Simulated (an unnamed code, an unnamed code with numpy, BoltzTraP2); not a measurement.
# Strain and the band edges of TlCuI2 (invented, started as CuAu-ordered zincblende), part 2 of 2

What does a small strain do to the gap and valleys of TlCuI2 (invented, started as CuAu-ordered zincblende)? The cell was relaxed beforehand at this level; its volume lies 19.4 % over that of the starting entry.

unnamed code; DFT PBE, scalar-relativistic, plane waves, PAW.

So far. Step 5 (Strained cell: uniform, -0.5 %): The pressure is 0.31 GPa.

## 9. Strained cell: along z, -0.5 %

The same strain reversed: the difference of the two runs gives the linear term.

The cell differs from the one that the last finished run ended in (c 7.902 → 7.824 Å).

Contents of input.yaml:

```yaml
crystal:
  lattice:
    - [4.5422244823, 0.0, 0.0]
    - [0.0, 4.5422244823, 0.0]
    - [0.0, 0.0, 7.8235061663]
  atoms:
    - { symbol: Cu, position: [0.0, 0.0, 0.0] }
    - { symbol: Tl, position: [0.5, 0.5, 0.5] }
    - { symbol: I, position: [0.0, 0.5, 0.1769777429] }
    - { symbol: I, position: [0.5, 0.0, 0.8230222571] }
kpoints:
  mp_grid: { grid: [6, 6, 4] }
hamiltonian:
  xc: pbe
scf:
  occupations: { method: gaussian, width: 0.01 }
  n_extra_bands: 8
output:
  forces: true
  stress: true
  eigenvalues: true
  eigenstates:
    kpoints: [[0.0, 0.5, 0.5], [0.5, 0.0, 0.5], [0.5, 0.5, 0.0], [0.0, 0.0, 0.5]]
  write_potential: true
  volumetric_format: npy
relax:
  adjacent_minimum: "off"
  f_tol: 0.002
  max_steps: 30
```

Command:

```
$ dft run input.yaml --threads 2 --pin off --max-ram 5120MiB --backend cpu --events-out ev --progress --plain --runs-dir out
```

Numbers of over 12 decimals in the logs are rounded to 6 here.

Log:

```text
[...]
Crystal: 4 atoms, lattice volume = 161.413 Å³
Basis set: ecut = 420 eV, 3155 PW (Γ), exchange–correlation on 64×64×108 points (8 copies of the dense FFT grid, shifted against one another)
Bands: 41, of which v1, the nominal top of the filled ones, is band 33 counted from 1 (32 counted from 0)
Symmetry: 8 space group operations
[...]
--- Relaxed structure (2 steps of the walk, 2 accepted, 0 SCFs on fresh bases) ---
  F+E_penalty+E_count = -33096.44052405 eV   max|allowed force component| = 6.059e-4 eV/Å
  atoms:
    - { symbol: Cu, position: [0.0, 0.0, 0.0] }
    - { symbol: Tl, position: [0.500000, 0.500000, 0.5] }
    - { symbol: I, position: [0.0, 0.500000, 0.1769777429] }
    - { symbol: I, position: [0.500000, 0.0, 0.823022] }
[key lines of the parts left out:]
SCF converged after 4 iterations
Free energy (F): -33096.440524 eV
Fermi energy:    5.709087 eV
P = ⅓ Tr σ = 0.1261 GPa (1.261 kbar)
```

Elapsed: 18 s, on 2 threads of Arm Neoverse V2, shared host; peak memory 0.49 GiB; 36 s of CPU time.

From the run's Fermi level; bands 1 to 33 are filled. Levels at the listed points:

```
 k1   k2   k3  band 31 (eV)  band 32 (eV)  band 33 (eV)  band 34 (eV)  band 35 (eV)  band 36 (eV)
  0  0.5  0.5        -1.429        -1.118        -1.076        0.4852         2.932         3.189
0.5    0  0.5        -1.429        -1.118        -1.076        0.4852         2.932         3.189
0.5  0.5    0        -1.876         -1.57        -1.271          0.97          0.97         2.894
  0    0  0.5       -0.8895       -0.8895       -0.4851         1.296         2.643         2.892
```

## 10. Deformation potentials

Levels of different cells share no zero. Differences between bands need none; single edges are taken against the potential at the nuclei and a deep semicore band.

This step: DFT PBE, scalar-relativistic, plane waves, PAW (unnamed code with numpy post-processing).

Numbers from this step:

```
modulus for uniform scaling (Voigt)     : 19.7 GPa
conduction volume potential             : -2.668 eV, from the deepest semicore band
valence volume potential                : -3.643 eV, from the deepest semicore band
longitudinal constants                  : 26.3, 26.3, 36.5 GPa, along x, y and z of the run's Cartesian frame, ions relaxed
effective acoustic potentials           : 5.04, 3.85 eV, electrons and holes, as the scattering model takes them: the volume part, with a shear part where a uniaxial potential or b and d were obtained; below cubic symmetry the r.m.s. over the strain directions that were run, each counted once
bulk modulus                            : 17 GPa
volume deformation potential of the gap : 0.975 eV, dE_gap/dlnV
pressure coefficient of the gap         : -185.7 meV/GPa
```

Central differences at +-0.005; hydro per unit volume strain; mean over a degenerate set; potential at the nuclei: smooth potential under a Gaussian of 0.2 Å, mean over atoms; neither reference gives absolute potentials. Deformation, by row:

```
strain        band  point  kx (Å⁻¹)  ky (Å⁻¹)  kz (Å⁻¹)  dE/d(strain), from the electrostatic potential at the nuclei (eV)  the same from the deepest semicore band (eV)  lowest branch less the mean (eV)  highest branch less the mean (eV)
 hydro  conduction      R         0    -0.692      -0.4                                                             -1.334                                        -2.668                                 -                                  -
 hydro  conduction      M    -0.692    -0.692         0                                                             -1.269                                        -2.602                                 0                                  0
 hydro     valence      Z         0         0      -0.4                                                              -2.31                                        -3.643                                 -                                  -
    xx  conduction      R         0    -0.692      -0.4                                                             -0.326                                        -1.286                                 -                                  -
    xx  conduction      R    -0.692         0      -0.4                                                               1.29                                          0.33                                 -                                  -
    xx  conduction      M    -0.692    -0.692         0                                                              -0.27                                         -1.23                            -1.858                              1.858
    xx     valence      Z         0         0      -0.4                                                             -2.352                                        -3.311                                 -                                  -
    zz  conduction      R         0    -0.692      -0.4                                                             -4.959                                        -7.064                                 -                                  -
    zz  conduction      M    -0.692    -0.692         0                                                             -3.249                                        -5.354                                 0                                  0
    zz     valence      Z         0         0      -0.4                                                             -2.224                                        -4.329                                 -                                  -
```

One per cent more volume, by uniform scaling, moves the gap of 0.96 eV by +10 meV.

## 11. Outcome

| Item | Value |
| --- | --- |
| modulus for uniform scaling (Voigt) | 19.7 GPa |
| conduction volume potential | -2.668 eV, from the deepest semicore band |
| valence volume potential | -3.643 eV, from the deepest semicore band |
| longitudinal constants | 26.3, 26.3, 36.5 GPa, along x, y and z of the run's Cartesian frame, ions relaxed |
| effective acoustic potentials | 5.04, 3.85 eV, electrons and holes, as the scattering model takes them: the volume part, with a shear part where a uniaxial potential or b and d were obtained; below cubic symmetry the r.m.s. over the strain directions that were run, each counted once |
| bulk modulus | 17 GPa |
| volume deformation potential of the gap | 0.975 eV, dE_gap/dlnV |
| pressure coefficient of the gap | -185.7 meV/GPa |

The gap changes by 0.97 eV per unit of uniform volume strain, and by -186 meV per GPa of hydrostatic pressure. Uniform shrinking of the cell narrows the gap. Pressure strains the axes unevenly, so the pressure coefficient follows from the strain along each axis and is not the volume potential over the bulk modulus. Differences between bands need no reference. Shifts of a single edge depend on the reference, and neither one used here is absolute. Spin–orbit coupling is left out, which can shift and split bands of the heavier elements. The structure was built on a prototype and is not known to exist; its stability against other structures was not tested. Below cubic symmetry pressure strains the axes unequally, so the pressure coefficient is built from the potentials along the axes and differs from −a/B.

[Launcher and loader lines and one remark on files are left out of these logs.]

[Logs are printed without paths, hosts, clocks, repeated set-up lines and the standing remarks that a program may print on its own settings, such as how far it seeks lower states.]

[Hosts, paths, dates, database ids (printed as entryN), source tags and the programs' standing remarks are cut or masked in the printed files.]
